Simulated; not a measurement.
# Decaying states in the gap of Ba3SrP2Br2

Aim: relax a made-up compound, Ba3SrP2Br2, and see how good a tunnel barrier it would be. It is built by putting Ba for Ca, P for N in the SrCa3Br2N2 structure of space group Pm, with the volume rescaled by atomic radii. The parent structure comes from the Materials Project.

Calculated with an electronic-structure code; PBEsol DFT, plane waves, PAW files, in the first sound run; inputs show where later runs differ.

Most raw output is cut from this account.

The structure was built from a prototype and need not be the compound's stable phase.

## (1) Set-up

It takes space group Pm (No. 6, monoclinic). Conventional cell: a = 7.171 Å, b = 4.139 Å, c = 8.112 Å, α = 90.00°, β = 107.15°, γ = 90.00°. Nearest to Sr lie 3 P at 2.84 to 2.86 Å and 3 Br at 3.45 to 3.48 Å. Nearest to Ba lie 3 P at 2.69 to 2.72 Å and 3 Br at 3.53 to 3.57 Å and 3 Ba at 3.57 to 3.58 Å. Nearest to Ba lie 3 P at 2.71 Å and 3 Br at 3.38 to 3.40 Å. Nearest to Ba lie 3 P at 2.75 to 2.77 Å and 3 Br at 3.43 to 3.45 Å. Nearest to Br lie 4 Ba at 3.38 to 3.57 Å and 2 Sr at 3.48 Å. Nearest to Br lie 5 Ba at 3.40 to 3.53 Å and 1 Sr at 3.45 Å. It derives from SrCa3Br2N2. Ba for Ca, P for N in the SrCa3Br2N2 structure of space group Pm. Farther neighbours and most contacts between anions are not listed.

As a file:

```cif
data_structure
_symmetry_space_group_name_H-M 'Pm'
_symmetry_Int_Tables_number 6
_cell_length_a 7.1710
_cell_length_b 4.1389
_cell_length_c 8.1117
_cell_angle_alpha 90.000
_cell_angle_beta 107.150
_cell_angle_gamma 90.000
_cell_volume 230.05
loop_
_atom_site_label
_atom_site_type_symbol
_atom_site_symmetry_multiplicity
_atom_site_Wyckoff_symbol
_atom_site_fract_x
_atom_site_fract_y
_atom_site_fract_z
_atom_site_occupancy
Sr1 Sr 1 b 0.27235 0.50000 0.31310 1
Ba1 Ba 1 a 0.77621 0.00000 0.33459 1
Ba2 Ba 1 b 0.72615 0.50000 0.67814 1
Ba3 Ba 1 a 0.22539 0.00000 0.67709 1
Br1 Br 1 a 0.99082 0.00000 0.98940 1
Br2 Br 1 b 0.50421 0.50000 0.99545 1
P1 P 1 a 0.50870 0.00000 0.50752 1
P2 P 1 b 0.99618 0.50000 0.50471 1
```

## (2) Relaxing the new crystal

The substituted atoms don't fit the parent's cell, so cell and atoms relax together. A small smearing keeps the run stable in case the gap closes on the way.

File input.yaml:

```yaml
crystal:
  lattice:
    - [7.1710053585, 0.0, 0.0]
    - [0.0, 4.1388528944, 0.0]
    - [-2.391966269, 0.0, 7.7510000557]
  atoms:
    - { symbol: Sr, position: [0.272352, 0.5, 0.313098] }
    - { symbol: Ba, position: [0.776215, 0.0, 0.33459] }
    - { symbol: Ba, position: [0.726146, 0.5, 0.678139] }
    - { symbol: Ba, position: [0.225389, 0.0, 0.677086] }
    - { symbol: Br, position: [0.990815, 0.0, 0.989398] }
    - { symbol: Br, position: [0.504207, 0.5, 0.995454] }
    - { symbol: P, position: [0.508695, 0.0, 0.507522] }
    - { symbol: P, position: [0.996181, 0.5, 0.504713] }
kpoints:
  mp_grid: { grid: [4, 6, 4] }
scf:
  occupations: { method: gaussian, width: 0.03 }
hamiltonian:
  xc: pbesol
output:
  forces: true
  stress: true
relax:
  f_tol: 0.02
  max_steps: 60
  cell: {}
```

Run with:

```console
$ dft run input.yaml --threads 2 --pin off --max-ram 4096MiB --backend cpu --events-out ev --progress --plain --runs-dir out
```

Run time: 1.9 min. Hardware: 2 threads of Intel Xeon Platinum 8488C (Sapphire Rapids), shared host; peak memory 0.76 GiB; 3.8 min of CPU time.

Relaxation path:

```csv
step,energy less that of the first step (eV),largest force component (eV/Å),pressure (GPa),volume (Å³)
1,0.0000,5.3400,16.87,230.05
2,-3.3876,2.3297,7.66,246.54
3,-4.4446,0.4111,2.32,263.45
4,-4.6859,0.3448,0.32,277.59
5,-4.7125,0.0940,-0.08,278.10
6,-4.7166,0.0506,-0.07,277.03
7,-4.7178,0.0129,0.00,276.31
8*,-4.7285,0.0128,0.06,276.31
9,-4.7287,0.0051,-0.02,276.88
10*,-4.7287,0.0052,-0.02,276.88
```

Relaxation steps marked * repeat the geometry before them on a plane-wave basis chosen anew for their cell, so energy and pressure can jump there.

The run keeps the 2 symmetry operations that it works with, so distortions that break them were not tested.

```csv
cell as run,before,after,change
a (Å),7.171,7.920,+10.4 %
b (Å),4.139,4.572,+10.5 %
c (Å),8.112,8.087,-0.3 %
β (°),107.15,109.01,+1.7 %
volume (Å³/atom),28.76,34.61,+20.4 %
```

The atoms that moved most (Å, as changes of fractional coordinates times the final cell):

```
atom      dx     dy      dz  length
 Ba2   0.017  0.000  -0.457   0.457
 Ba4  -0.006  0.000   0.275   0.275
 Ba3   0.011  0.000   0.263   0.264
 Br5   0.142  0.000   0.171   0.222
 Br6  -0.154  0.000   0.061   0.165
 Sr1  -0.007  0.000  -0.129   0.130
  P7  -0.058  0.000  -0.094   0.110
  P8   0.055  0.000  -0.091   0.106
```

Numbers from this step:

```yaml
free_energy: -28045.7812 eV
fermi_energy: 6.821 eV
pressure: -0.01512 GPa
```

The largest force component on a free atom ends at 0.0052 eV/Å.

## (3) The bulk crystal and its band edges

The energy window and the wavevectors of the next steps follow from the band edges, so these are searched first, off the mesh as well.

File input.yaml:

```yaml
crystal:
  lattice:
    - [7.9203599826, 0.0, 0.0037398814]
    - [0.0, 4.5723340311, 0.0]
    - [-2.6378792303, 0.0, 7.6443025002]
  atoms:
    - { symbol: Sr, position: [0.2658492128, 0.5, 0.2961792944] }
    - { symbol: Ba, position: [0.7585226553, 0.0, 0.2748626203] }
    - { symbol: Ba, position: [0.7389466116, 0.5, 0.7125865594] }
    - { symbol: Ba, position: [0.23655761, 0.0, 0.7130458713] }
    - { symbol: Br, position: [1.0161713555, 0.0, 1.0117484538] }
    - { symbol: Br, position: [0.4874944803, 0.5, 1.0035057048] }
    - { symbol: P, position: [0.497288689, 0.0, 0.4952286258] }
    - { symbol: P, position: [0.9991693854, 0.5, 0.4928428701] }
kpoints:
  mp_grid: { grid: [4, 6, 4] }
  band_path: { path: [VBM, CBM], npoints: 30 }
scf:
  occupations: { method: fixed }
hamiltonian:
  xc: pbesol
output:
  eigenvalues: true
  write_potential: true
  write_density: true
  volumetric_format: npy
  elf: true
```

Elapsed: 87 s, on 2 threads; peak memory 0.94 GiB; 2.9 min of CPU time.

This step gave:

| Quantity | Value |
| --- | --- |
| free energy | -28045.7813 eV |
| Fermi energy | 6.252 eV |
| gap on the k-mesh | 1.139 eV |
| gap on path | 1.139 eV, by band count; negative where bands overlap |
| direct gap on path | 1.139 eV |
| edge places on path | 0, 0 1/A along the path |

Levels at VBM (eV): -7.35, -7.26, -4.44, -4.32, -3.90, -3.89, -3.72, -3.71, -0.98, -0.63, -0.24, -0.16, -0.03, 0.00, 1.14, 1.16, 3.25, 3.32, 4.18, 4.66, 4.67, 4.71.

Electrostatic potential energy in the ac plane at fractional y = 0.500, with atoms of Sr and Ba and Br and P within 0.2 Å of it. With pseudopotentials it is smooth inside the atoms' cores, unlike the true potential.

Ten even steps from '_' (-65 eV) to '@' (10 eV), each cell a mean:
```
@@@@@@@@@@@@@@@@**..____==%%@@@@@@@@@@@@@@@@
@@@@@@@@@@@@@@@@##==--++%%@@@@@@@@@@@@@@@@@@
@@@@@@@@@@@@@@@@@@%%%%@@@@@@@@@@%%%%%%%%@@@@
@@@@@@@@@@@@@@@@@@@@@@@@@@@@%%##**++**%%@@@@
@@@@@@@@@@@@@@@@@@@@@@@@@@%%##++====++##%%@@
@@@@@@@@@@@@@@@@@@@@@@@@@@##++==----==**%%@@
@@@@@@@@@@@@@@@@@@@@@@@@@@##==------++##@@@@
@@@@@@@@@@@@@@@@@@@@@@@@%%##++====++##%%@@@@
####%%@@@@@@@@@@@@@@@@@@@@%%**++**##%%@@@@%%
::--##@@@@@@@@@@@@@@@@@@@@@@%%%%%%@@@@@@%%++
__::**@@@@@@@@@@@@@@@@@@@@@@@@@@@@@@@@@@++..
__--%%@@@@@@@@@@@@@@@@@@@@@@@@@@@@@@@@%%==__
==##@@@@@@%%####%%@@@@@@@@@@@@@@@@@@@@%%**--
%%@@@@@@##--..::**%%@@@@@@@@@@@@@@@@@@@@%%%%
@@@@@@%%--______++%%@@@@@@@@@@@@@@@@@@@@@@@@
@@@@%%**..____..**%%@@@@@@@@@@@@@@@@@@@@@@@@
@@@@%%**..____==%%@@@@@@@@@@@@@@@@@@@@@@@@@@
@@@@%%##**==**%%@@@@@@@@@@@@@@@@@@@@@@@@@@@@
@@@@@@%%%%%%%%@@@@@@@@@@@@@@@@@@@@@@@@@@@@@@
@@@@@@@@@@@@@@@@@@%%**++**%%@@@@@@@@@@@@@@@@
@@@@@@@@@@@@@@@@%%++..__..**@@@@@@@@@@@@@@@@
@@@@@@@@@@@@@@@@##..____..**@@@@@@@@@@@@@@@@
```
Columns run along a (7.9 Å; values clipped at the 3rd and 97th percentile), rows up along c (8.1 Å). Atoms in or near the plane, at fractional coordinates: Sr at (0.27, 0.30), Ba at (0.74, 0.71), Br at (0.49, 0.00), P at (0.00, 0.49).

ELF in the ac plane at fractional y = 0.500, with atoms of Sr and Ba and Br and P within 0.2 Å of it. It is the smooth field of the valence electrons, not physical close to the nuclei.

Ten even steps from '_' (0.01) to '@' (0.87), each cell a mean:
```
__________..**@@@@**__--%%@@##::____________
__________::**%%@@@@%%@@@@##--__..::::..____
__________..==##@@@@@@@@##--..--**####++..__
____________::==######++::..==%%@@@@@@%%==__
__::::..______..::----..__==@@@@**##@@@@++__
--++**==::______________::%%@@++__::%%@@--__
##%%%%**==..____________==@@@@::__==@@##::--
@@@@@@%%**==..__________--%%@@##**@@%%----##
@@@@@@@@%%++::__________::##@@@@@@##----##@@
==**@@@@%%++..____________--++**++::--##@@##
__--@@@@##--________________......::**@@%%..
__**@@%%==........______________..++%%@@##__
##@@%%==::==####++..____________--##@@@@%%**
@@%%++::**@@@@@@%%--__________..--##%%@@@@@@
%%++..++@@**--%%@@==____________::++##%%@@@@
++..::%%%%::::%%@@--______________::++##%%%%
::__--%%@@##%%@@**..__..::..______..::==++==
____::##@@@@@@**....==****++--..______..::..
______--++++--..::**%%@@@@%%##--____________
______________::**@@@@@@@@@@%%++..__________
____________::**@@@@++::##@@@@**::__________
____________++%%@@**____++@@%%++..__________
```
Columns run along a (7.9 Å), rows up along c (8.1 Å). Atoms in or near the plane, at fractional coordinates: Sr at (0.27, 0.30), Ba at (0.74, 0.71), Br at (0.49, 0.00), P at (0.00, 0.49).

Valence density in the ac plane at fractional y = 0.500, with atoms of Sr and Ba and Br and P within 0.2 Å of it. It is the smooth field of the valence electrons, not physical close to the nuclei.

Ten even steps from '_' (0.0 e/Å³) to '@' (2.5 e/Å³), each cell a mean:
```
______________..--==::--==::________________
______________..::====--::__________________
________________..::::..________......______
______________________________::------..____
____________________________::====++==::____
__________________________..====::--++::____
__________________________::++--..====..____
....______________________::==++====::..____
::::....__________________..--==--::..__....
::::::..____________________......____....::
__..::..______________________________..::..
..::::..______________________________..::..
::::..____..::::..____________________..::::
....____::**%%##--____________________....::
______..**@@@@@@++..________________________
______--@@%%%%@@--__________________________
______--%%@@@@++..__________________________
______..==++--..____________________________
________....________........________________
__________________..------::..______________
________________..--==--==--..______________
________________::==....==--..______________
```
Columns run along a (7.9 Å), rows up along c (8.1 Å). Atoms in or near the plane, at fractional coordinates: Sr at (0.27, 0.30), Ba at (0.74, 0.71), Br at (0.49, 0.00), P at (0.00, 0.49).

The searched edges give 1.14 eV, as on the mesh.

## (4) Decaying states in the gap

This step: PBEsol DFT, plane waves, PAW files; complex bands by layer matching along the plane's normal.

The same crystal is laid in a cell whose first two vectors span the (001) plane (indices of the standard conventional cell, whose axes can be ordered otherwise than in the bulk input). At fixed energy and wavevector in the plane the solver finds all kz, real and complex. A few wavevectors are listed, (0, 0) and (-0.5, -0.5) in units of the plane's reciprocal vectors; the slowest state needn't be among them.

File input.yaml:

```yaml
crystal:
  lattice:
    - [7.920360866, 0.0, 0.0]
    - [0.0, 4.572334031, 0.0]
    - [-2.634269406, 0.0, 7.645547217]
  atoms:
    - { symbol: Sr, position: [0.2658492128, 0.5, 0.2961792944] }
    - { symbol: Ba, position: [0.7585226553, 0.0, 0.2748626203] }
    - { symbol: Ba, position: [0.7389466116, 0.5, 0.7125865594] }
    - { symbol: Ba, position: [0.23655761, 0.0, 0.7130458713] }
    - { symbol: Br, position: [0.0161713555, 0.0, 0.0117484538] }
    - { symbol: Br, position: [0.4874944803, 0.5, 0.0035057048] }
    - { symbol: P, position: [0.497288689, 0.0, 0.4952286258] }
    - { symbol: P, position: [0.9991693854, 0.5, 0.4928428701] }
kpoints:
  mp_grid: { grid: [4, 6, 4] }
scf:
  occupations: { method: fixed }
hamiltonian:
  xc: pbesol
output:
  eigenvalues: true
  transmission:
    leads: [[0, 0]]
    kpoints: [[0.0, 0.0], [-0.5, -0.5]]
    e_range: [-1.0, 2.14]
    de: 0.06
```

Run time: 1.8 min. Hardware: 2 threads; peak memory 1.4 GiB; 2.9 min of CPU time.

Numbers from this step:

| Quantity | Value |
| --- | --- |
| level to which the leads are filled | 0.5693 eV from the Fermi level |
| decay constant at the filling level, zone centre | 0.2261 Å⁻¹ |
| decay constant at the filling level, slowest listed point | 0.2259 Å⁻¹ |

K parallel (0, 0); values up to 1.5 1/Å, a degenerate pair printed once or twice; energies at which all values exceed this have no row. The Im kz of the slowest decaying states by energy, zero at the highest filled level on the SCF mesh:

```
energy (eV)  decay 1 (Å⁻¹)  decay 2 (Å⁻¹)  decay 3 (Å⁻¹)  decay 4 (Å⁻¹)
      -1.00          0.438          0.441          0.555          0.680
      -0.82         0.0939          0.399          0.402          0.523
      -0.70          0.167          0.367          0.371          0.498
      -0.52          0.131          0.236          0.303          0.307
      -0.40          0.164          0.238          0.242          0.278
      -0.22          0.193          0.278          0.365          0.705
      -0.04          0.146          0.211          0.237          0.425
       0.02          0.153          0.194          0.219          0.227
       0.08          0.210          0.219          0.249          0.334
       0.26          0.232          0.286          0.300          0.409
       0.38          0.233          0.314          0.323          0.440
       0.56          0.226          0.340          0.347          0.460
       0.74          0.211          0.357          0.362          0.460
       0.86          0.176          0.214          0.364          0.368
       1.04          0.109          0.205          0.371          0.374
       1.16          0.195          0.373          0.376          0.459
       1.34          0.174          0.373          0.376          0.458
       1.52          0.143          0.370          0.372          0.458
       1.64          0.109          0.366          0.368          0.459
       1.82          0.359          0.360          0.433          0.461
       1.94         0.0278          0.351          0.353          0.404
       2.12         0.0795          0.315          0.337          0.338
```

K parallel (0, 0). The Re kz of states that move upwards by energy, zero at the highest filled level on the SCF mesh:

```csv
energy (eV),channel 1 (Å⁻¹),channel 2 (Å⁻¹),channel 3 (Å⁻¹)
-1.00,-0.306,-0.149,-
-0.88,-0.203,-0.0319,-
-0.76,-0.116,-,-
-0.70,-0.0600,-,-
-0.58,-,-,-
-0.46,-,-,-
-0.34,-,-,-
-0.22,-0.297,-0.256,-0.227
-0.16,-0.174,-0.118,-
-0.04,-0.0946,-,-
0.02,-,-,-
0.08,-,-,-
0.20,-,-,-
0.32,-,-,-
0.38,-,-,-
0.50,-,-,-
0.62,-,-,-
0.74,-,-,-
0.80,-,-,-
0.92,-,-,-
1.04,-,-,-
1.16,0.0477,-,-
1.28,0.134,-,-
1.34,0.162,-,-
1.46,0.210,-,-
1.58,0.253,-,-
1.70,0.294,-,-
1.82,0.0668,0.338,-
1.88,0.108,0.366,-
2.00,0.178,-,-
2.12,0.284,-,-
```

K parallel (-0.5, -0.5); values up to 1.5 1/Å, a degenerate pair printed once or twice; energies at which all values exceed this have no row. Im kz of the slowest decaying states against energy, zero at the highest filled level on the SCF mesh:

```
energy (eV)  decay 1 (Å⁻¹)  decay 2 (Å⁻¹)  decay 3 (Å⁻¹)  decay 4 (Å⁻¹)
     -1.000          0.130          0.502          0.540          0.603
     -0.820          0.175          0.475          0.513          0.579
     -0.580          0.112          0.256          0.426          0.464
     -0.400          0.227          0.305          0.377          0.420
     -0.220          0.105          0.118          0.249          0.262
      0.020          0.117          0.174          0.238          0.276
      0.200          0.237          0.251          0.305          0.375
      0.380          0.239          0.250          0.372          0.427
      0.620          0.219          0.227          0.427          0.468
      0.800          0.187          0.195          0.441          0.465
      0.980          0.134          0.143          0.442          0.456
      1.220          0.444          0.447          0.474          0.522
      1.400          0.440          0.445          0.481          0.528
      1.580          0.432          0.445          0.485          0.532
      1.820          0.421          0.444          0.486          0.533
      2.000         0.0484         0.0573          0.411          0.442
```

At the listed wavevectors the last open channel is at -0.04 eV and the next at +1.16 eV on the grid. At +0.56 eV, the grid energy nearest the filling level (the middle of the gap on the SCF mesh), the slowest state at the listed wavevectors decays with κ = 0.226 Å⁻¹, its amplitude falling by e over 4.4 Å. Through 1 nm of this crystal that state's transmission falls by exp(−2 × 0.226 Å⁻¹ × 10 Å) = 0.011.

## (5) Decay over the two-dimensional zone

The listed points could miss the slowest state, so one energy near mid-gap is solved on a mesh of 8×12.

Changes to input.yaml since step 4:

```diff
@@ -22,6 +22,2 @@
   eigenvalues: true
-  transmission:
-    leads: [[0, 0]]
-    kpoints: [[0.0, 0.0], [-0.5, -0.5]]
-    e_range: [-1.0, 2.14]
-    de: 0.06
+  transmission: { leads: [[0, 0]], kmesh: [8, 12], e_range: [0.57, 0.58], de: 0.05 }
```

The job ended after 1.9 min (2 threads; peak memory 1.4 GiB).

Numbers from this step:

| Item | Value |
| --- | --- |
| least decay constant on the mesh | 0.2248 Å⁻¹ |

Slowest decay constant (1/Å; 0 where a channel is open) over k1 and k2. At 0.5700 eV from the Fermi level.

Ten even steps from '_' (0.225) to '@' (0.373):
```
....--**@@**--..
----++**@@**++--
****++**%%**++**
@@##**++++++**##
**++--......--++
====::______::==
**++--......--++
@@##**++++++**##
****++**%%**++**
----++**@@**++--
....--**@@**--..
____--**@@**--__
```
Columns: k1 (b1) from -0.5 to 0.375; rows upwards: k2 (b2) from -0.5 to 0.417.

The least value on the mesh is 0.225 Å⁻¹ at +0.57 eV. At that energy the listed points give about 0.225 Å⁻¹ by interpolation, so the mesh holds no clearly slower state.

## (6) Band edges at another level

This step: LDA DFT, plane waves, PAW files.

The edges again with LDA, at the same atoms.

File input.yaml:

```yaml
crystal:
  lattice:
    - [7.9203599826, 0.0, 0.0037398814]
    - [0.0, 4.5723340311, 0.0]
    - [-2.6378792303, 0.0, 7.6443025002]
  atoms:
    - { symbol: Sr, position: [0.2658492128, 0.5, 0.2961792944] }
    - { symbol: Ba, position: [0.7585226553, 0.0, 0.2748626203] }
    - { symbol: Ba, position: [0.7389466116, 0.5, 0.7125865594] }
    - { symbol: Ba, position: [0.23655761, 0.0, 0.7130458713] }
    - { symbol: Br, position: [1.0161713555, 0.0, 1.0117484538] }
    - { symbol: Br, position: [0.4874944803, 0.5, 1.0035057048] }
    - { symbol: P, position: [0.497288689, 0.0, 0.4952286258] }
    - { symbol: P, position: [0.9991693854, 0.5, 0.4928428701] }
kpoints:
  mp_grid: { grid: [4, 6, 4] }
  band_path: { path: [VBM, CBM], npoints: 30 }
scf:
  occupations: { method: fixed }
hamiltonian:
  xc: lda
output:
  eigenvalues: true
```

Elapsed: 80 s, on 2 threads; peak memory 0.81 GiB; 2.6 min of CPU time.

This step gave:

```yaml
free_energy: -27635.4966 eV
fermi_energy: 6.108 eV
gap_on_the_k_mesh: 1.074 eV
gap_on_path: 1.074 eV, by band count; negative where bands overlap
direct_gap_on_path: 1.074 eV
```

Levels at VBM (eV): -7.35, -7.27, -4.47, -4.35, -3.91, -3.91, -3.73, -3.72, -0.99, -0.64, -0.23, -0.16, -0.03, 0.00, 1.07, 1.09, 3.16, 3.22, 4.07, 4.59, 4.61, 4.62.

The searched edges give 1.07 eV, as on the mesh.

Between step 3 and this run (LDA) the value for the gap on path moves from 1.14 eV to 1.07 eV.

(Continued in part 2 of 2.)

[Logs are printed without paths, hosts, clocks, repeated set-up lines and the standing remarks that a program may print on its own settings, such as how far it seeks lower states.]

[Hosts, paths, dates, database ids (printed as entryN), source tags and the programs' standing remarks are cut or masked in the printed files.]
